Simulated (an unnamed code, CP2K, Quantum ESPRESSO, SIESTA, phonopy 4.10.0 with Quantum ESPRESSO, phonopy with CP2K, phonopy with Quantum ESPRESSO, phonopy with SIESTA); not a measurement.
## Zr2NF2 (P-3m1): zone-centre modes from displaced atoms

Aim: the zone-centre modes of Zr2NF2 (P-3m1) from the forces on displaced atoms, in more than one program.

Main program and level: Quantum ESPRESSO 7.5; DFT LDA, plane waves, GBRV ultrasoft pseudopotentials (first level).

## Step 1: The structure

The cell holds 5 atoms: 1 N, 2 Zr and 2 F. Its edges and angles: a = 3.300 Å, b = 3.300 Å, c = 20.000 Å, α = 90.0°, β = 90.0°, γ = 120.0°. Vacuum lies along c.

Structure file:

```cif
data_structure
_symmetry_space_group_name_H-M 'P 1'
_symmetry_Int_Tables_number 1
_cell_length_a 3.3000
_cell_length_b 3.3000
_cell_length_c 20.0000
_cell_angle_alpha 90.000
_cell_angle_beta 90.000
_cell_angle_gamma 120.000
_cell_volume 188.62
loop_
_atom_site_label
_atom_site_type_symbol
_atom_site_fract_x
_atom_site_fract_y
_atom_site_fract_z
_atom_site_occupancy
N1 N 0.00000 0.00000 0.50000 1
Zr2 Zr 0.33333 0.66667 0.56000 1
Zr3 Zr 0.66667 0.33333 0.44000 1
F4 F 0.66667 0.33333 0.61750 1
F5 F 0.33333 0.66667 0.38250 1
```

## Step 2: A first look

A cheap run with smearing and empty bands tells whether the crystal has a gap, which sets the smearing width and the k meshes later on.

This step: DFT LDA, scalar-relativistic, plane waves, PAW; PAW set soft_1 (unnamed code).

input.yaml

```yaml
crystal:
  lattice:
    - [3.3, 0.0, 0.0]
    - [-1.65, 2.85788, 0.0]
    - [0.0, 0.0, 20.0]
  atoms:
    - { symbol: "N", position: [0.0, 0.0, 0.5] }
    - { symbol: Zr, position: [0.333333, 0.666667, 0.56] }
    - { symbol: Zr, position: [0.666667, 0.333333, 0.44] }
    - { symbol: F, position: [0.666667, 0.333333, 0.6175] }
    - { symbol: F, position: [0.333333, 0.666667, 0.3825] }
kpoints:
  mp_grid: { grid: [6, 6, 1] }
hamiltonian:
  xc: lda
  pseudopotentials: { kind: paw, paw: { folder: soft_1 }, xc_functional: pbe }
scf:
  occupations: { method: gaussian, width: 0.1 }
output:
  forces: true
  stress: true
  eigenvalues: true
```

Run with:

```
$ dft run input.yaml --threads 4 --pin off --max-ram 9216MiB --backend cpu --events-out ev --progress --plain --runs-dir out
```

Numbers of over 12 decimals in the logs are rounded to 6 here.

Log:

```text
Warning: the atoms were moved onto the symmetric positions of the space group found under crystal.symmetry.tolerance 1.0e-5 (fractional; no operation is sought that the atoms, as they stand in a round, miss by more than twice it, and no atom is moved by as much as it), and the run uses the moved positions. Before a round's move an operation carried an atom to 3.30e-6 Å from where it should land, the largest such dist [...]
Engine: dft, aarch64-unknown-linux-gnu
Pseudopotentials: kind: paw
Pseudopotential: N, paw, valence charge 5, recommended cutoff 420 eV (normal), soft_1/N.paw
Pseudopotential: Zr, paw, valence charge 12, recommended cutoff 420 eV (normal), soft_1/Zr.paw
Pseudopotential: F, paw, valence charge 7, recommended cutoff 420 eV (normal), soft_1/F.paw
Functional definition: SPW92
  exchange = slater_x
  correlation = pw_c
Crystal: 5 atoms, lattice volume = 188.620 Å³
Basis set: ecut = 420 eV, 3751 PW (Γ)
[...]
--- Forces (eV/Å), atoms counted from 1 ---
  atom   1  N     -0.00000000     0.00000000     0.00000000
  atom   2  Zr    -0.00000000    -0.00000000    -2.30821488
  atom   3  Zr     0.00000000     0.00000000     2.30821488
  atom   4  F      0.00000000     0.00000000     0.99927796
  atom   5  F     -0.00000000    -0.00000000    -0.99927796
  max |Σ_I F_I| component: 1.11e-16 eV/Å
--- Stress (GPa, compression-positive) ---
       -1.987846       0.000000       0.000000
       -0.000000      -1.987846       0.000000
        0.000000       0.000000      -0.718949
  P = ⅓ Tr σ = -1.5649 GPa (-15.649 kbar)
--- Band table (eV; the first three rows and the last of 7) ---
  k-point 0: bands = [... 18 lower, -2.0669, -2.0669, 2.5168, 2.5168, 3.1148, 3.8223, 3.8373, 5.0181, ... 1 higher]
  k-point 1: bands = [... 18 lower, -2.4543, -2.1603, 1.8434, 3.0801, 3.2176, 4.0613, 4.3510, 4.8799, ... 1 higher]
  k-point 2: bands = [... 18 lower, -2.3423, -2.1760, 0.8740, 3.8505, 4.3982, 4.4238, 5.2412, 5.5245, ... 1 higher]
  k-point 6: bands = [... 18 lower, -2.7372, -2.3282, 2.8217, 3.1967, 3.1967, 4.9377, 5.6040, 5.6040, ... 1 higher]
[key lines of the parts left out:]
SCF converged after 9 iterations
Free energy (F): -10123.433404 eV
Fermi energy:    3.195347 eV
```

Run time: 0.87 s. Hardware: 4 threads of Arm Neoverse V1, shared host; peak memory 0.44 GiB; 2.9 s of CPU time.

Numbers from this step:

* gap on the k-mesh: 0 eV
* area per atom: 1.886 Å²

No gap opens on this mesh, so smearing is kept.

## Step 3: Relaxing the cell, Quantum ESPRESSO LDA

A level has its own equilibrium cell, which is sought here; levels that aren't relaxed below take the first one's cell. Plane waves with GBRV ultrasoft potentials: the basis doesn't move with the atoms and converges with the cutoff.

This step: DFT LDA, plane waves, GBRV ultrasoft pseudopotentials (Quantum ESPRESSO 7.5).

relax.py

```python
import os
import numpy as np
from ase.io import read, write
from ase.calculators.espresso import Espresso, EspressoProfile
from ase.constraints import FixSymmetry
from ase.optimize import BFGS
from ase.filters import FrechetCellFilter

def calculator(label):
    return Espresso(profile=EspressoProfile(command='mpirun -n 4 pw.x -nk 4', pseudo_dir=os.path.abspath('pseudo')), directory=label,
                    pseudopotentials={'N': 'N.upf', 'Zr': 'Zr.upf', 'F': 'F.upf'}, kpts=(12, 12, 1),
                    input_data=dict(ecutwfc=61.0, ecutrho=366.0, occupations='smearing', smearing='fd', degauss=0.00735, conv_thr=1e-10,
                                    mixing_beta=0.7, electron_maxstep=200, tprnfor=True, tstress=True))

atoms = read('POSCAR')
atoms.set_constraint(FixSymmetry(atoms, symprec=1e-3))
atoms.calc = calculator('relax')
opt = BFGS(FrechetCellFilter(atoms, mask=[1, 1, 0, 0, 0, 1]), trajectory='relax.traj')
if not opt.run(fmax=0.002, steps=80):
    raise RuntimeError('relaxation not converged')
print('cell', atoms.cell.cellpar().round(4), 'volume per atom', round(atoms.get_volume() / len(atoms), 4))
```

POSCAR

```
N  Zr F 
 1.0000000000000000
     3.2999999999999998    0.0000000000000000    0.0000000000000000
    -1.6499999999999999    2.8578800000000002    0.0000000000000000
     0.0000000000000000    0.0000000000000000   20.0000000000000000
 N   Zr  F  
   1   2   2
Direct
  0.0000000000000000  0.0000000000000000  0.5000000000000000
  0.3333330000000000  0.6666670000000000  0.5600000000000001
  0.6666669999999999  0.3333330000000000  0.4400000000000001
  0.6666669999999999  0.3333330000000000  0.6175000000000002
  0.3333330000000000  0.6666670000000000  0.3825000000000001
```

Run with:

```
$ python relax.py
```

Log:

```text
[banners, grids, parts of the stress and lines that vanish by symmetry left out]
[clock times left out]
Step          Energy          fmax
BFGS:    0    -4305.946556        2.391558
BFGS:    1    -4306.105217        1.284893
BFGS:    2    -4306.173456        0.333210
BFGS:    3    -4306.178395        0.320978
[...]
BFGS:   11    -4306.215501        0.013124
BFGS:   12    -4306.215499        0.001983
cell [  3.2238   3.2238  20.      90.      90.     120.    ] volume per atom 36.0017
```

The steps of the relaxation:

| step | energy less that of the first step (eV) | largest force (eV/Å) | volume (Å³) |
| --- | --- | --- | --- |
| 1 | 0.0000 | 2.3916 | 188.62 |
| 2 | -0.1587 | 1.2849 | 188.07 |
| 3 | -0.2269 | 0.3238 | 186.89 |
| 4 | -0.2318 | 0.1569 | 186.61 |
| 5 | -0.2467 | 0.2272 | 184.82 |
| 6 | -0.2580 | 0.2657 | 182.49 |
| 7 | -0.2635 | 0.2098 | 180.78 |
| 8 | -0.2653 | 0.1413 | 180.25 |
| 9 | -0.2669 | 0.1198 | 180.05 |
| 10 | -0.2682 | 0.1204 | 180.05 |
| 11 | -0.2688 | 0.0599 | 180.10 |
| 12 | -0.2689 | 0.0131 | 180.06 |
| 13 | -0.2689 | 0.0010 | 180.01 |

| cell as run | before | after | change |
| --- | --- | --- | --- |
| a (Å) | 3.300 | 3.224 | -2.3 % |
| b (Å) | 3.300 | 3.224 | -2.3 % |

The atoms that moved most (Å, along periodic axes as changes of fractional coordinates times the final cell, across vacuum about the mean position):

```
atom     dx     dy      dz  length
  F5  0.000  0.000  -0.105   0.105
  F4  0.000  0.000   0.105   0.105
 Zr3  0.000  0.000   0.036   0.036
 Zr2  0.000  0.000  -0.036   0.036
```

Final coordinates:

```xyz
5
Lattice="3.2238 0.0000 0.0000 -1.6119 2.7919 0.0000 0.0000 0.0000 20.0000" Properties=species:S:1:pos:R:3
N     0.0000    0.0000   10.0000
Zr    0.0000    1.8613   11.1637
Zr    1.6119    0.9306    8.8363
F     1.6119    0.9306   12.4551
F     0.0000    1.8613    7.5449
```

Worked out from the results:

* area per atom: 1.8 Å²

The cutoff is raised for this step, since the stress converges more slowly than the forces and a low one would shrink the cell.

## Step 4: Displaced cells, Quantum ESPRESSO LDA (own cell)

At the zone centre all cells move alike, so single atoms of the unit cell are moved, by 0.03 Å along the few directions that symmetry leaves unlike. In this tall cell the chosen directions point almost along c, so the in-plane shifts are only some thousandths of an Å and the in-plane and shear modes carry more noise.

forces.py

```python
import os
import numpy as np
from ase.io import read, write
from ase.calculators.espresso import Espresso, EspressoProfile
from glob import glob

def calculator(label):
    return Espresso(profile=EspressoProfile(command='mpirun -n 4 pw.x -nk 4', pseudo_dir=os.path.abspath('pseudo')), directory=label,
                    pseudopotentials={'N': 'N.upf', 'Zr': 'Zr.upf', 'F': 'F.upf'}, kpts=(12, 12, 1),
                    input_data=dict(ecutwfc=45.0, ecutrho=270.0, occupations='smearing', smearing='fd', degauss=0.00735, conv_thr=1e-10,
                                    mixing_beta=0.7, electron_maxstep=200, tprnfor=True, tstress=False))

forces = []
for name in sorted(glob('POSCAR-*')):
    atoms = read(name, format='vasp')
    atoms.calc = calculator(name.replace('POSCAR', 'disp'))
    forces.append(atoms.get_forces())
    print(name, 'energy', round(atoms.get_potential_energy(), 6), 'eV  largest force', round(float(abs(forces[-1]).max()), 5), 'eV/A', flush=True)
np.save('forces.npy', np.array(forces))
```

POSCAR

```
N  Zr F 
 1.0000000000000000
     3.2237866046304284    0.0000000000000000    0.0000000000000000
    -1.6118933023152142    2.7918810959899307    0.0000000000000000
     0.0000000000000000    0.0000000000000000   20.0000000000000000
 N   Zr  F  
   1   2   2
Direct
  0.0000000000000000  0.0000000000000000  0.5000000000000000
  0.3333333333333333  0.6666666666666666  0.5581852000000000
  0.6666666666666666  0.3333333333333333  0.4418148000000001
  0.6666666666666666  0.3333333333333333  0.6227538000000000
  0.3333333333333333  0.6666666666666666  0.3772462000000000
```

displace.py

```python
import phonopy
from phonopy.interface.calculator import read_crystal_structure, write_supercells_with_displacements

cell, info = read_crystal_structure('POSCAR', interface_mode='vasp')
ph = phonopy.Phonopy(cell, supercell_matrix=[1, 1, 1], primitive_matrix='P')
ph.generate_displacements(distance=0.03)
write_supercells_with_displacements('vasp', ph.supercell, ph.supercells_with_displacements)
ph.save('phonopy_disp.yaml')
print(len(ph.supercells_with_displacements), 'displaced supercells of', len(ph.supercell), 'atoms')
```

Run with:

```
$ python displace.py
$ python forces.py
```

Log:

```text
POSCAR-001 energy -4306.200447 eV  largest force 0.36537 eV/A
POSCAR-002 energy -4306.196061 eV  largest force 0.66428 eV/A
POSCAR-003 energy -4306.195665 eV  largest force 0.70005 eV/A
POSCAR-004 energy -4306.201632 eV  largest force 0.30054 eV/A
POSCAR-005 energy -4306.20159 eV  largest force 0.30751 eV/A
```

The largest force components lie between 0.30 and 0.70 eV/Å. The forces are taken at 45 Ry, well under the cutoff of the relaxation, so they carry a larger basis error.

## Step 5: Force constants by phonopy, Quantum ESPRESSO LDA (own cell)

Forces over shifts give the constants, symmetry fills in the rest, and the drift of the forces is removed so that the acoustic modes vanish at Γ.

phonons.py

```python
import numpy as np
import phonopy

ph = phonopy.load('phonopy_disp.yaml', produce_fc=False, is_nac=False)
f = np.load('forces.npy')
ph.forces = f - f.mean(axis=1, keepdims=True)
ph.produce_force_constants()
ph.symmetrize_force_constants()
ph.run_qpoints([[0, 0, 0]])
print('THz', np.round(ph.qpoints.frequencies[0], 3))
ph.set_irreps([0, 0, 0], degeneracy_tolerance=0.05)
ph.show_irreps()
```

Run with:

```
$ python phonons.py
```

Log:

```text
THz [-0.    -0.     0.     4.999  4.999  6.263  8.185  8.185  8.218  8.218
 12.114 13.326 15.385 19.427 19.427]

-------------------------------
  Irreducible representations
-------------------------------
q-point: [0. 0. 0.]
Point group: -3m
Point group at q-point: -3m

Original rotation matrices:

     1         2         3         4         5         6
 --------  --------  --------  --------  --------  --------
  1  0  0  -1  0  0   0 -1  0   0  1  0  -1  1  0   1 -1  0
  0  1  0   0 -1  0   1 -1  0  -1  1  0  -1  0  0   1  0  0
  0  0  1   0  0 -1   0  0  1   0  0 -1   0  0  1   0  0 -1

     7         8         9        10        11        12
 --------  --------  --------  --------  --------  --------
  0  1  0   0 -1  0   1 -1  0  -1  1  0  -1  0  0   1  0  0
  1  0  0  -1  0  0   0 -1  0   0  1  0  -1  1  0   1 -1  0
  0  0 -1   0  0  1   0  0 -1   0  0  1   0  0 -1   0  0  1

Transformation matrix:

 1.000 -0.000  0.000
 0.000  1.000  0.000
 0.000  0.000  1.000

Rotation matrices after transformation matrix:

     E         i        C3        S6        C3        S6
 --------  --------  --------  --------  --------  --------
  1  0  0  -1  0  0   0 -1  0   0  1  0  -1  1  0   1 -1  0
  0  1  0   0 -1  0   1 -1  0  -1  1  0  -1  0  0   1  0  0
  0  0  1   0  0 -1   0  0  1   0  0 -1   0  0  1   0  0 -1

    C2'       sgd       C2'       sgd       C2'       sgd
 --------  --------  --------  --------  --------  --------
  0  1  0   0 -1  0   1 -1  0  -1  1  0  -1  0  0   1  0  0
  1  0  0  -1  0  0   0 -1  0   0  1  0  -1  1  0   1 -1  0
  0  0 -1   0  0  1   0  0 -1   0  0  1   0  0 -1   0  0  1

Character table:

  1 (  -0.000): Not found. Try adjusting tolerance value in IRREPS.
    ( 3,   0.0) ( 3, 180.0) ( 0,   0.0) ( 0,   0.0) ( 0,   0.0) ( 0,   0.0)
    ( 1, 180.0) ( 1,   0.0) ( 1, 180.0) ( 1,   0.0) ( 1, 180.0) ( 1,   0.0)

  4 (   4.999): Eg
    ( 2,   0.0) ( 2,   0.0) ( 1, 180.0) ( 1, 180.0) ( 1, 180.0) ( 1, 180.0)
    ( 0,   0.0) ( 0,   0.0) ( 0,   0.0) ( 0,   0.0) ( 0,   0.0) ( 0,   0.0)

  6 (   6.263): A1g
    ( 1,   0.0) ( 1,   0.0) ( 1,   0.0) ( 1,   0.0) ( 1,   0.0) ( 1,   0.0)
    ( 1,   0.0) ( 1,   0.0) ( 1,   0.0) ( 1,   0.0) ( 1,   0.0) ( 1,   0.0)

  7 (   8.185): Not found. Try adjusting tolerance value in IRREPS.
    ( 4,   0.0) ( 0,   0.0) ( 2, 180.0) ( 0,   0.0) ( 2, 180.0) ( 0,   0.0)
    ( 0,   0.0) ( 0,   0.0) ( 0,   0.0) ( 0,   0.0) ( 0,   0.0) ( 0,   0.0)

 11 (  12.114): A2u
    ( 1,   0.0) ( 1, 180.0) ( 1,   0.0) ( 1, 180.0) ( 1,   0.0) ( 1, 180.0)
    ( 1, 180.0) ( 1,   0.0) ( 1, 180.0) ( 1,   0.0) ( 1, 180.0) ( 1,   0.0)

 12 (  13.326): A1g
    ( 1,   0.0) ( 1,   0.0) ( 1,   0.0) ( 1,   0.0) ( 1,   0.0) ( 1,   0.0)
    ( 1,   0.0) ( 1,   0.0) ( 1,   0.0) ( 1,   0.0) ( 1,   0.0) ( 1,   0.0)

 13 (  15.385): A2u
    ( 1,   0.0) ( 1, 180.0) ( 1,   0.0) ( 1, 180.0) ( 1,   0.0) ( 1, 180.0)
    ( 1, 180.0) ( 1,   0.0) ( 1, 180.0) ( 1,   0.0) ( 1, 180.0) ( 1,   0.0)

 14 (  19.427): Eu
    ( 2,   0.0) ( 2, 180.0) ( 1, 180.0) ( 1,   0.0) ( 1, 180.0) ( 1,   0.0)
    ( 0,   0.0) ( 0,   0.0) ( 0,   0.0) ( 0,   0.0) ( 0,   0.0) ( 0,   0.0)
```

Numbers from this step:

```yaml
highest_optical_zone_centre_mode_no_lo_to_term: 648.0 cm⁻¹
lowest_optical_zone_centre_mode: 166.8 cm⁻¹
```

No LO-TO term; unit eigenvectors of the mass-weighted matrix. Modes at Γ, with each element's share of the kinetic energy:

```csv
mode,frequency (cm⁻¹),N %,Zr %,F %
1,0.0,6,78,16
2,0.0,6,78,16
3,0.0,6,78,16
4,166.8,0,77,23
5,166.8,0,77,23
6,208.9,0,70,30
7,273.0,1,15,84
8,273.0,1,15,84
9,274.1,0,23,77
10,274.1,0,23,77
11,404.1,8,11,81
12,444.5,0,30,70
13,513.2,86,11,3
14,648.0,93,7,0
15,648.0,93,7,0
```

Displacements in mode 4 (166.8 cm⁻¹), the largest set to 1:
```
N1   0.00  0.00  0.00
Zr2 -0.56  0.84  0.00
Zr3  0.56 -0.84  0.00
F4  -0.66  1.00  0.00
F5   0.66 -1.00  0.00
```

Displacements in mode 10 (274.1 cm⁻¹), the largest set to 1:
```
N1   0.00  0.00  0.00
Zr2  0.00 -0.25  0.00
Zr3  0.00  0.25  0.00
F4   0.01  1.00  0.00
F5  -0.01 -1.00  0.00
```

The lowest optical mode at Γ lies at 167 cm⁻¹.

## Step 6: The level's own cell, SIESTA LDA DZP

A level has its own equilibrium cell, which is sought here; levels that aren't relaxed below take the first one's cell. Strictly confined atomic orbitals (DZP) keep the basis small; forces then carry an error of the basis and a ripple from the real-space grid.

This step: DFT LDA, numerical atomic orbitals (DZP), PseudoDojo norm-conserving pseudopotentials converted to PSML (SIESTA 5.4.2).

relax.py

```python
import os
import numpy as np
from ase.io import read, write
from ase.units import Rydberg
from ase.calculators.siesta import Siesta
from ase.calculators.siesta.parameters import Species
from ase.constraints import FixSymmetry
from ase.optimize import BFGS
from ase.filters import FrechetCellFilter

def calculator(label):
    return Siesta(label='siesta', directory=label, command='mpirun -n 4 siesta < PREFIX.fdf > PREFIX.out', xc='PW92', basis_set='DZP',
                  energy_shift=0.002 * Rydberg, mesh_cutoff=800 * Rydberg, spin='non-polarized', pseudo_path=os.path.abspath('pseudo'), symlink_pseudos=True,
                  species=[Species(symbol=e, basis_set='DZP', pseudopotential=e + '.psml') for e in ['N', 'Zr', 'F']],
                  fdf_arguments={'kgrid.MonkhorstPack': ['12 0 0 0.0', '0 12 0 0.0', '0 0 1 0.0'], 'SCF.DM.Tolerance': 1e-6, 'MaxSCFIterations': 200, 'SCF.MustConverge': True,
                                 'ElectronicTemperature': '0.1 eV', 'SCF.Mixer.Weight': 0.2, 'SCF.Mixer.History': 8, 'Diag.ParallelOverK': True,
                                 'Grid.CellSampling': ['0.5 0.5 0.0', '0.5 0.0 0.5', '0.0 0.5 0.5']})

atoms = read('POSCAR')
atoms.set_constraint(FixSymmetry(atoms, symprec=1e-3))
atoms.calc = calculator('relax')
opt = BFGS(FrechetCellFilter(atoms, mask=[1, 1, 0, 0, 0, 1]), trajectory='relax.traj')
if not opt.run(fmax=0.002, steps=80):
    raise RuntimeError('relaxation not converged')
print('cell', atoms.cell.cellpar().round(4), 'volume per atom', round(atoms.get_volume() / len(atoms), 4))
```

POSCAR is that of step 4.

Run with:

```
$ python relax.py
```

Log:

```text
[clock times left out]
Step          Energy          fmax
BFGS:    0    -4384.951841        0.484667
BFGS:    1    -4384.960841        0.294332
BFGS:    2    -4384.970561        0.178821
BFGS:    3    -4384.972486        0.131232
BFGS:    4    -4384.974041        0.055605
BFGS:    5    -4384.974144        0.011488
BFGS:    6    -4384.974149        0.001027
cell [  3.2437   3.2437  20.      90.      90.     120.    ] volume per atom 36.4473
```

Relaxation path:

| step | energy less that of the first step (eV) | largest force (eV/Å) | volume (Å³) |
| --- | --- | --- | --- |
| 1 | 0.0000 | 0.4847 | 180.01 |
| 2 | -0.0090 | 0.2601 | 180.39 |
| 3 | -0.0187 | 0.1788 | 181.38 |
| 4 | -0.0206 | 0.1312 | 181.77 |
| 5 | -0.0222 | 0.0556 | 182.23 |
| 6 | -0.0223 | 0.0115 | 182.25 |
| 7 | -0.0223 | 0.0002 | 182.24 |

| cell as run | before | after | change |
| --- | --- | --- | --- |
| a (Å) | 3.224 | 3.244 | +0.6 % |
| b (Å) | 3.224 | 3.244 | +0.6 % |

The atoms that moved most (Å, along periodic axes as changes of fractional coordinates times the final cell, across vacuum about the mean position):

```
atom     dx     dy      dz  length
  F5  0.000  0.000  -0.020   0.020
  F4  0.000  0.000   0.020   0.020
 Zr3  0.000  0.000  -0.019   0.019
 Zr2  0.000  0.000   0.019   0.019
```

The relaxed structure:

```xyz
5
Lattice="3.2437 0.0000 0.0000 -1.6218 2.8091 0.0000 0.0000 0.0000 20.0000" Properties=species:S:1:pos:R:3
N     0.0000    0.0000   10.0000
Zr    0.0000    1.8727   11.1828
Zr    1.6218    0.9364    8.8172
F     1.6218    0.9364   12.4752
F     0.0000    1.8727    7.5248
```

Worked out from the results:

```yaml
area_per_atom: 1.822 Å²
```

The free energy falls by 4.5 meV an atom, and the optimiser's largest gradient, the cell's included, ends at 0.001 eV/Å.

(Part 1 of 3 ends here.)

[Host names and launcher messages were left out of these logs when they were recorded.]

[Logs are printed without paths, hosts, clocks, repeated set-up lines and the standing remarks that a program may print on its own settings, such as how far it seeks lower states.]

[Hosts, paths, dates, database ids (printed as entryN), source tags and the programs' standing remarks are cut or masked in the printed files.]
